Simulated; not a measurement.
# Cl-GeGe-Cl chair bilayer (AA) in a perpendicular field

What dipole does a perpendicular field induce in the Cl-GeGe-Cl chair bilayer (AA), and does the gap follow? A positive field points along +c.

Program: an electronic-structure code. Level of theory: plane-wave DFT, PBE-D3(BJ), built-in PAW. Results are calculated unless marked as measured.

## 1. The structure

The cell holds 8 atoms: 4 Cl and 4 Ge. Its edges and angles: a = 3.960 Å, b = 3.960 Å, c = 58.180 Å, α = 90.0°, β = 90.0°, γ = 120.0°. Regions: layer 1: Cl-GeGe-Cl chair, 4 atoms (2 Cl and 2 Ge); layer 2: Cl-GeGe-Cl chair, 4 atoms (2 Cl and 2 Ge). Vacuum lies along c.

## 2. Relaxation

The starting cell is a guess, so the in-plane lattice and the atoms are relaxed first, with the slab cut off from its images along the normal.

Input file input.yaml:

```yaml
crystal:
  lattice:
    - [3.96, 0.0, 0.0]
    - [-1.98, 3.429460599, 0.0]
    - [0.0, 0.0, 58.1800000011]
  atoms:
    - { symbol: Cl, position: [0.6666666667, 0.3333333333, 0.3832932279] }
    - { symbol: Ge, position: [0.6666666667, 0.3333333333, 0.4214506704] }
    - { symbol: Ge, position: [0.3333333333, 0.6666666667, 0.4352011] }
    - { symbol: Cl, position: [0.3333333333, 0.6666666667, 0.4733585424] }
    - { symbol: Cl, position: [0.6666666667, 0.3333333333, 0.5266414576] }
    - { symbol: Ge, position: [0.6666666667, 0.3333333333, 0.5647989] }
    - { symbol: Ge, position: [0.3333333333, 0.6666666667, 0.5785493296] }
    - { symbol: Cl, position: [0.3333333333, 0.6666666667, 0.6167067721] }
  periodic: [true, true, false]
kpoints:
  mp_grid: { grid: [12, 12, 1] }
hamiltonian:
  xc: pbe
  dispersion: d3bj
scf:
  occupations: { method: fermi_dirac, width: 0.05 }
  convergence: { dr2_threshold: 1.0e-09 }
relax:
  f_tol: 0.004
  max_steps: 90
  cell: {}
output:
  write_potential: true
  write_density: true
  volumetric_format: npy
```

Run with:

```console
dft run input.yaml --threads 4 --pin off --max-ram 6144MiB --backend cpu --events-out ev --progress --plain --runs-dir out
```

Numbers of over 12 decimals in the logs are rounded to 6 here.

Log:

```text
Warning: relax.cell: scf.convergence.dr2_threshold = 1e-9 eV is looser than the 1.43880648103e-10 eV advised for a relaxation that steers and ends on the stress (1e-10 eV for each atom of the cell: 8, times the square of relax.cell.stress_2d_tol = 0.05 N/m over 23.6 Å (the atoms' height at the walk's start and 5 Å past either face), 2.120e-2 GPa, over a crystal's default 0.05). What an SCF threshold leaves in a stress goes as its square root, and in the free energy as the threshold itself, and one threshold admits the most on a small cell: [figures from the program's tests cut] Set scf.convergence.dr2_threshold to 1.43880648103e-10 eV or tighter. [rest of the remark cut]
Engine: dft, x86_64-unknown-linux-gnu
Pseudopotentials: kind: paw
Pseudopotential: Cl, paw, valence charge 7, recommended cutoff 420 eV (normal), Cl.paw
Pseudopotential: Ge, paw, valence charge 14, recommended cutoff 420 eV (normal), Ge.paw
Functional definition: PBE
  parameter kappa = 0.804
  parameter beta = 0.066725
  exchange = pbe_x(kappa = kappa, mu = beta*pi^2/3)
  correlation = pbe_c(beta = beta)
Crystal: 8 atoms, lattice volume = 790.123 Å³
Basis set: ecut = 420 eV, 15651 PW (Γ), exchange–correlation on 54×54×800 points (8 copies of the dense FFT grid, shifted against one another)
Bands: 51, of which v1, the nominal top of the filled ones, is band 42 counted from 1 (41 counted from 0)
Symmetry: 12 space group operations
Space group: P-3m1 (ITA 164), of the structure as read, at distance tolerance 9.2e-5 Å
k-points: 19 of 144
Non-local potential: Cl, projectors of the file, l = 0: 2, l = 1: 2, l = 2: 2
Non-local potential: Ge, projectors of the file, l = 0: 2, l = 1: 2, l = 2: 3, l = 3: 1
PAW form: soft (Blöchl's): semilocal exchange-correlation on the pseudo side does not see the compensation charge
PAW one-centre angular grid: Cl, 110 points (default); XC on 64 Gauss nodes
PAW one-centre angular grid: Ge, 590 points (default); XC on 64 Gauss nodes
Initial density: superposition of atomic densities (neutral atoms: chi_scale 0, normalization atom), corrected by the library's trained network
Initial wavefunctions: pseudopotential atomic-orbital guess
Functional: x = pbe(κ = 0.804, μ = 0.219515), c = pbe(β = 0.066725)
SCF iter   1: F=—  HF=-21503.397121 eV  |F-HF|=—  |Δ(HF+E_count)|=         —  Δρ=1.31e-3  dr2=5.42e-2  ethr=1.77e-3  ⟨swp⟩=12.7  Hψ=5377  notcnv=0  defer=8
preconditioner: auto → Resta (q_TF=auto, 1.878 Å⁻¹)  ε∞=1.8  [insulator: Δε(μ)=0.896 eV  Ē_g=10.032 eV  σ=0.050 eV  W_gap=1.00  n_scr=76 (ndim 8)  ℏωp=8.8 eV  f_vac=0.715  D(μ)=0.00/eV (n_scr^D=0)  ε∞_Penn≈1.8  vacuum switching on, ρ_ref=7.3e-3 e/Å³]
SCF iter   2: F=—  HF=-21503.384509 eV  |F-HF|=—  |Δ(HF+E_count)|=   1.26e-2  Δρ=9.29e-4  dr2=1.45e-2  ethr=6.46e-5  ⟨swp⟩=3.2  Hψ=2245  notcnv=0  defer=57
SCF iter   3: F=—  HF=-21503.381698 eV  |F-HF|=—  |Δ(HF+E_count)|=   2.81e-3  Δρ=3.26e-4  dr2=2.26e-3  ethr=1.73e-5  ⟨swp⟩=3.8  Hψ=2030  notcnv=0  defer=57
SCF iter   4: F=—  HF=-21503.381652 eV  |F-HF|=—  |Δ(HF+E_count)|=   4.63e-5  Δρ=2.09e-4  dr2=1.50e-3  ethr=2.69e-6  ⟨swp⟩=3.3  Hψ=1919  notcnv=0  defer=57
SCF iter   5: F=—  HF=-21503.381488 eV  |F-HF|=—  |Δ(HF+E_count)|=   1.64e-4  Δρ=6.78e-5  dr2=2.93e-5  ethr=1.78e-6  ⟨swp⟩=2.1  Hψ=1062  notcnv=0  defer=57
SCF iter   6: F=—  HF=-21503.381423 eV  |F-HF|=—  |Δ(HF+E_count)|=   6.56e-5  Δρ=4.56e-5  dr2=1.27e-5  ethr=3.49e-8  ⟨swp⟩=3.0  Hψ=2063  notcnv=0  defer=57
SCF iter   7: F=—  HF=-21503.381412 eV  |F-HF|=—  |Δ(HF+E_count)|=   1.10e-5  Δρ=1.55e-5  dr2=1.35e-6  ethr=1.51e-8  ⟨swp⟩=2.1  Hψ=1738  notcnv=0  defer=57
SCF iter   8: F=—  HF=-21503.381373 eV  |F-HF|=—  |Δ(HF+E_count)|=   3.85e-5  Δρ=4.53e-6  dr2=1.57e-7  ethr=1.61e-9  ⟨swp⟩=3.0  Hψ=2100  notcnv=0  defer=57
SCF iter   9: F=—  HF=-21503.381373 eV  |F-HF|=—  |Δ(HF+E_count)|=   7.21e-8  Δρ=1.38e-6  dr2=1.49e-8  ethr=1.87e-10  ⟨swp⟩=3.1  Hψ=2114  notcnv=0  defer=57
SCF iter  10: F=—  HF=-21503.381373 eV  |F-HF|=—  |Δ(HF+E_count)|=  5.09e-11  Δρ=3.82e-7  dr2=1.37e-9  ethr=1.78e-11  ⟨swp⟩=2.6  Hψ=1843  notcnv=0  defer=57
SCF iter  11: F=-21503.381373 eV  HF=-21503.381373 eV  |F-HF|=2.18e-10  |Δ(HF+E_count)|=  6.91e-10  Δρ=1.29e-7  dr2=1.79e-10  ethr=1.19e-12  ⟨swp⟩=9.7  Hψ=6444  notcnv=0
SCF 1 converged in 11 iterations: F = -21503.381373 eV  dr2 = 1.79e-10
  greatest PAW one-centre occupation: 0.998 electrons in one spin orbital (limit 2), on the Ge atom at site 6 (counted from 0), in its partial waves of l = 2
relax step   1: F+E_penalty+E_count = -21503.38137327 eV  Δ(F+E_penalty+E_count) = +0.000e0 eV  max|allowed force component| = 7.397e-1 eV/Å  Δτ_max = 0.0000 Å  P = +5.254 N/m  Ω = 790.123 Å³  fix = [c, alpha, beta]  reactions: c +0.000 N/m  (11 SCF iters, accepted)
Crystal: 8 atoms, lattice volume = 845.496 Å³
Basis set: ecut = 420 eV, 16395 PW (Γ), exchange–correlation on 54×54×800 points (8 copies of the dense FFT grid, shifted against one another)
Initial density: handed on by an earlier stage of this run
Initial wavefunctions: those handed on with the density
iter 1 solved again at ethr=2.37e-4 eV; its pass at ethr=3.10e-3 eV (dr2=1.99e-1 eV) is discarded
SCF iter   1: F=—  HF=-21503.656175 eV  |F-HF|=—  |Δ(HF+E_count)|=         —  Δρ=6.16e-3  dr2=2.02e-1  ethr=2.37e-4  ⟨swp⟩=3.4  Hψ=6420  notcnv=0
preconditioner: auto → LDOS  [insulator: Δε(μ)=0.290 eV  Ē_g=10.213 eV  σ=0.050 eV  W_gap=0.88  n_scr=100 (ndim 8)  ℏωp=8.5 eV  f_vac=0.726  D(μ)=0.08/eV (n_scr^D=2)  ε∞_Penn≈1.7  β→1.0]
SCF iter   2: F=—  HF=-21503.672584 eV  |F-HF|=—  |Δ(HF+E_count)|=   1.64e-2  Δρ=3.24e-3  dr2=2.09e-1  ethr=2.37e-4  ⟨swp⟩=5.1  Hψ=1996  notcnv=0
SCF iter   3: F=—  HF=-21503.628964 eV  |F-HF|=—  |Δ(HF+E_count)|=   4.36e-2  Δρ=1.32e-3  dr2=7.52e-2  ethr=2.37e-4  ⟨swp⟩=4.1  Hψ=1878  notcnv=0  defer=42
SCF iter   4: F=—  HF=-21503.617160 eV  |F-HF|=—  |Δ(HF+E_count)|=   1.18e-2  Δρ=4.14e-4  dr2=2.28e-3  ethr=8.95e-5  ⟨swp⟩=3.2  Hψ=1471  notcnv=0  defer=56
SCF iter   5: F=—  HF=-21503.616305 eV  |F-HF|=—  |Δ(HF+E_count)|=   8.55e-4  Δρ=1.08e-4  dr2=2.06e-4  ethr=2.71e-6  ⟨swp⟩=3.0  Hψ=1599  notcnv=0  defer=56
SCF iter   6: F=—  HF=-21503.616271 eV  |F-HF|=—  |Δ(HF+E_count)|=   3.34e-5  Δρ=3.16e-5  dr2=7.85e-6  ethr=2.46e-7  ⟨swp⟩=2.6  Hψ=1488  notcnv=0  defer=56
SCF iter   7: F=—  HF=-21503.616174 eV  |F-HF|=—  |Δ(HF+E_count)|=   9.72e-5  Δρ=1.06e-5  dr2=4.92e-7  ethr=9.34e-9  ⟨swp⟩=3.3  Hψ=1974  notcnv=0  defer=56
SCF iter   8: F=—  HF=-21503.616139 eV  |F-HF|=—  |Δ(HF+E_count)|=   3.55e-5  Δρ=3.05e-6  dr2=7.84e-8  ethr=5.85e-10  ⟨swp⟩=3.0  Hψ=1937  notcnv=0  defer=56
[...]
relax step   4: F+E_penalty+E_count = -21503.68032352 eV  Δ(F+E_penalty+E_count) = -1.161e-2 eV  max|allowed force component| = 2.169e-2 eV/Å  Δτ_max = 0.0442 Å  P = -0.136 N/m  Ω = 867.643 Å³  energy of the carried Pulay correction = -1.737e-3 eV  fix = [c, alpha, beta]  reactions: c -0.000 N/m  (10 SCF iters, accepted)
[...]
relax step   5: F+E_penalty+E_count = -21503.68065420 eV  Δ(F+E_penalty+E_count) = -3.307e-4 eV  max|allowed force component| = 7.049e-3 eV/Å  Δτ_max = 0.0214 Å  P = -0.003 N/m  Ω = 865.894 Å³  energy of the carried Pulay correction = -1.700e-3 eV  fix = [c, alpha, beta]  reactions: c -0.000 N/m  (9 SCF iters, accepted)
[...]
relax step   6: F+E_penalty+E_count = -21503.68066741 eV  Δ(F+E_penalty+E_count) = -1.321e-5 eV  max|allowed force component| = 2.970e-3 eV/Å  Δτ_max = 0.0045 Å  P = -0.001 N/m  Ω = 865.780 Å³  energy of the carried Pulay correction = -1.697e-3 eV  fix = [c, alpha, beta]  reactions: c -0.000 N/m  (8 SCF iters, accepted)
Basis set: ecut = 420 eV, 16647 PW (Γ), exchange–correlation on 60×60×800 points (8 copies of the dense FFT grid, shifted against one another)
Initial wavefunctions: pseudopotential atomic-orbital guess (no wavefunctions were taken with the density)
iter 1 solved again at ethr=5.64e-7 eV; its pass at ethr=3.10e-3 eV (dr2=4.74e-4 eV) is discarded
SCF iter   1: F=—  HF=-21503.563843 eV  |F-HF|=—  |Δ(HF+E_count)|=         —  Δρ=7.39e-4  dr2=1.34e-4  ethr=5.64e-7  ⟨swp⟩=5.0  Hψ=8618  notcnv=0
preconditioner: auto → LDOS  [insulator: Δε(μ)=0.154 eV  Ē_g=10.053 eV  σ=0.050 eV  W_gap=0.62  n_scr=100 (ndim 8)  ℏωp=8.4 eV  f_vac=0.729  D(μ)=0.23/eV (n_scr^D=4)  ε∞_Penn≈1.7  β→1.0]
SCF iter   2: F=—  HF=-21503.683465 eV  |F-HF|=—  |Δ(HF+E_count)|=   1.20e-1  Δρ=7.02e-5  dr2=1.18e-4  ethr=1.59e-7  ⟨swp⟩=3.5  Hψ=1858  notcnv=0
SCF iter   3: F=—  HF=-21503.682748 eV  |F-HF|=—  |Δ(HF+E_count)|=   7.17e-4  Δρ=5.64e-5  dr2=4.88e-5  ethr=1.40e-7  ⟨swp⟩=3.5  Hψ=1633  notcnv=0  defer=1
SCF iter   4: F=—  HF=-21503.683316 eV  |F-HF|=—  |Δ(HF+E_count)|=   5.68e-4  Δρ=1.67e-5  dr2=3.05e-6  ethr=5.80e-8  ⟨swp⟩=2.3  Hψ=1286  notcnv=0  defer=1
SCF iter   5: F=—  HF=-21503.683382 eV  |F-HF|=—  |Δ(HF+E_count)|=   6.56e-5  Δρ=9.72e-6  dr2=4.77e-6  ethr=3.63e-9  ⟨swp⟩=2.7  Hψ=1732  notcnv=0  defer=1
SCF iter   6: F=—  HF=-21503.683396 eV  |F-HF|=—  |Δ(HF+E_count)|=   1.46e-5  Δρ=2.94e-6  dr2=8.93e-8  ethr=3.63e-9  ⟨swp⟩=2.2  Hψ=1160  notcnv=0  defer=1
SCF iter   7: F=—  HF=-21503.683399 eV  |F-HF|=—  |Δ(HF+E_count)|=   2.52e-6  Δρ=6.22e-7  dr2=4.27e-9  ethr=1.06e-10  ⟨swp⟩=2.9  Hψ=2009  notcnv=0  defer=1
SCF iter   8: F=—  HF=-21503.683399 eV  |F-HF|=—  |Δ(HF+E_count)|=   3.70e-7  Δρ=2.51e-7  dr2=1.06e-9  ethr=1.19e-12  ⟨swp⟩=17.2  Hψ=7669  notcnv=0
SCF iter   9: F=-21503.683399 eV  HF=-21503.683399 eV  |F-HF|=2.19e-9  |Δ(HF+E_count)|=   2.96e-8  Δρ=7.20e-8  dr2=5.07e-11  ethr=1.19e-12  ⟨swp⟩=8.7  Hψ=5368  notcnv=0
SCF 7 converged in 9 iterations: F = -21503.683399 eV  dr2 = 5.07e-11
relax step   7: F+E_penalty+E_count = -21503.68339940 eV  Δ(F+E_penalty+E_count) = -2.732e-3 eV  max|allowed force component| = 3.009e-3 eV/Å  Δτ_max = 0.0000 Å  P = +0.040 N/m  Ω = 865.780 Å³  fix = [c, alpha, beta]  reactions: c +0.000 N/m  stress off target by 3.95e-2 N/m on what of the cell is left free  SCF on the basis re-selected at this cell (its energy is not comparable with the rows above)  (9 SCF iters)
basis re-selected at this cell: Δ(F+E_penalty+E_count) = -2.732e-3 eV, ΔP = +0.041 N/m vs the last step (what re-selecting the basis moved, of the pressure what is left beyond the Pulay correction that the steps carried, after the strain that the cell walked since its last selection, with what the two solves' SCF thresholds leave and, on support functions, any second-order correction that the steps lacked; it is no measure of the basis error at this ecutwfc). The dense FFT grid was sized anew with the basis: this SCF ran on 30×30×400 points, the steps before it on 27×27×400, so part of this shift can come from that change (see relax.cell in the input reference). [rest of the remark cut]
WARN: The output density's exchange-correlation potential varies sharply where the density is thin. Do not read a vacuum level from v_tot or v_xc, or from such a field of the output density. On a cell that repeats whose density bears no net charge and no dipole along the vacuum's axis use v_es (v_loc + v_h of the components); under efield.dipole_correction with no amplitude use v_es + v_field, which holds any externa [...]
SCF converged after 9 iterations
Free energy (F): -21503.683399 eV
Harris-Foulkes:  -21503.683399 eV  (|F-HF|=2.19e-9)
Internal energy: -21503.681273 eV  (E = F + TS)
E sigma→0 (E₀):  -21503.682336 eV
Entropy (-TS):   -0.002127 eV (-0.266 meV/atom)
Fermi energy:    -6.056114 eV
--- Per-component energies (eV) ---
  E_band       = -1761.483816
  E_kinetic    = 1084.596298
  E_local      = -429630.174398  (includes V_loc(G=0)·N_el)
  E_nonlocal   = 1788.374559
  E_hartree    = 213487.335938
  E_xc         = -727.193104
  E_vxc        = -741.450589  (∫ρ·V_xc dr)
  E_paw        = -10715.854549  (= ΣΔE_a)
  E_vpaw       = -1237.504124  (= ΣTr[D̂ρ^β])
  E_aug_tail   = 0.001658  (compensation charges beyond the density's cutoff)
  E_ewald      = 203210.577720
  E_disp       = -1.345394  (pairwise vdW)
  E_smearing   = -0.002127  (= −TS)
  E_closure    = 0.000000  (closes the sum)
  Σ components = -21503.683399   (vs F -21503.683399, Δ=0.00e0)
--- Forces (eV/Å), atoms counted from 1 ---
  atom   1  Cl     0.00000000     0.00000000     0.00136050
  atom   2  Ge     0.00000000     0.00000000    -0.00239958
  atom   3  Ge    -0.00000000    -0.00000000     0.00300923
  atom   4  Cl     0.00000000     0.00000000    -0.00169513
  atom   5  Cl    -0.00000000     0.00000000     0.00169513
  atom   6  Ge     0.00000000     0.00000000    -0.00300923
  atom   7  Ge    -0.00000000    -0.00000000     0.00239958
  atom   8  Cl    -0.00000000    -0.00000000    -0.00136050
  max |Σ_I F_I| component: 4.34e-19 eV/Å
--- 2D stress c σ (N/m, compression-positive) ---
        0.039521      -0.000000       0.000000
       -0.000000       0.039521      -0.000000
        0.000000      -0.000000       0.000000
  P = ½ c Tr σ = 0.0395 N/m
--- Band table (eV; the first three rows and the last of 19) ---
  k-point 0: bands = [... 38 lower, -6.1931, -6.1931, -6.1609, -6.1609, -6.0071, -5.9913, -4.2811, -3.8774, ... 5 higher]
  k-point 1: bands = [... 38 lower, -7.0338, -7.0151, -6.2985, -6.2615, -5.0683, -5.0496, -4.1997, -3.8333, ... 5 higher]
  k-point 2: bands = [... 38 lower, -7.7113, -7.6456, -6.5353, -6.4855, -4.4034, -4.3749, -3.9880, -3.7105, ... 5 higher]
  k-point 18: bands = [... 38 lower, -8.4794, -8.4794, -7.9682, -7.7930, -2.5306, -2.5306, -2.3457, -2.3457, ... 5 higher]
  the weakly bound empty levels are not read free of the cell's end (no_gap_told)
--- Relaxed structure (6 steps of the walk, 6 accepted, 1 SCFs on fresh bases) ---
  F+E_penalty+E_count = -21503.68339940 eV   max|allowed force component| = 3.009e-3 eV/Å   (the final SCF, on the basis selected at the relaxed cell)
  cell:  # Å, volume = 865.7801 Å³
    - [4.145259, 0.0, 0]
    - [-2.072629, 3.589899, 0]
    - [0, 0, 58.1800000011]
  atoms:
    - { symbol: Cl, position: [0.666667, 0.333333, 0.389131] }
    - { symbol: Ge, position: [0.666667, 0.333333, 0.426583] }
    - { symbol: Ge, position: [0.333333, 0.666667, 0.438476] }
    - { symbol: Cl, position: [0.333333, 0.666667, 0.475924] }
    - { symbol: Cl, position: [0.666667, 0.333333, 0.524076] }
    - { symbol: Ge, position: [0.666667, 0.333333, 0.561524] }
    - { symbol: Ge, position: [0.333333, 0.666667, 0.573417] }
    - { symbol: Cl, position: [0.333333, 0.666667, 0.610869] }
```

The job ended after 45 s (4 threads of Intel Xeon 6975P-C (Granite Rapids), shared host; peak memory 1.9 GiB).

The steps of the relaxation:

```
step  energy less that of the first step (eV)  largest force component (eV/Å)  volume (Å³)
   1                                   0.0000                          0.7397       790.12
   2                                  -0.2348                          0.3920       845.50
   3                                  -0.2873                          0.1880       875.17
   4                                  -0.2990                          0.0217       867.64
   5                                  -0.2993                          0.0070       865.89
   6                                  -0.2993                          0.0030       865.78
  7*                                  -0.3020                          0.0030       865.78
```

Relaxation steps marked * repeat the geometry before them on a plane-wave basis chosen anew for their cell, so energy and pressure can jump there.

Forces are held to the 12 operations that the run works with; a distortion that breaks them can't arise in this run.

```
cell as run  before  after  change
      a (Å)   3.960  4.145  +4.7 %
      b (Å)   3.960  4.145  +4.7 %
```

The atoms that moved most (Å, along periodic axes as changes of fractional coordinates times the final cell, across vacuum about the mean position):

```
atom     dx     dy      dz  length
 Cl1  0.000  0.000   0.340   0.340
 Cl8  0.000  0.000  -0.340   0.340
 Ge7  0.000  0.000  -0.299   0.299
 Ge2  0.000  0.000   0.299   0.299
 Ge6  0.000  0.000  -0.191   0.191
 Ge3  0.000  0.000   0.191   0.191
 Cl4  0.000  0.000   0.149   0.149
 Cl5  0.000  0.000  -0.149   0.149
```

Numbers from this step:

| Property | Result |
| --- | --- |
| energy at zero smearing | -21503.6823 eV |

The lattice constant a goes from 3.960 to 4.145 Å.

(Part 1 of 4 ends here.)

[Logs are printed without paths, hosts, clocks, repeated set-up lines and the standing remarks that a program may print on its own settings, such as how far it seeks lower states.]

[Hosts, paths, dates, database ids (printed as entryN), source tags and the programs' standing remarks are cut or masked in the printed files.]

[Maps of the electrostatic potential energy from the program leave out the sawtooth potential of an applied field or a dipole correction, so their vacuum need not be flat; planar profiles and work functions include it.]
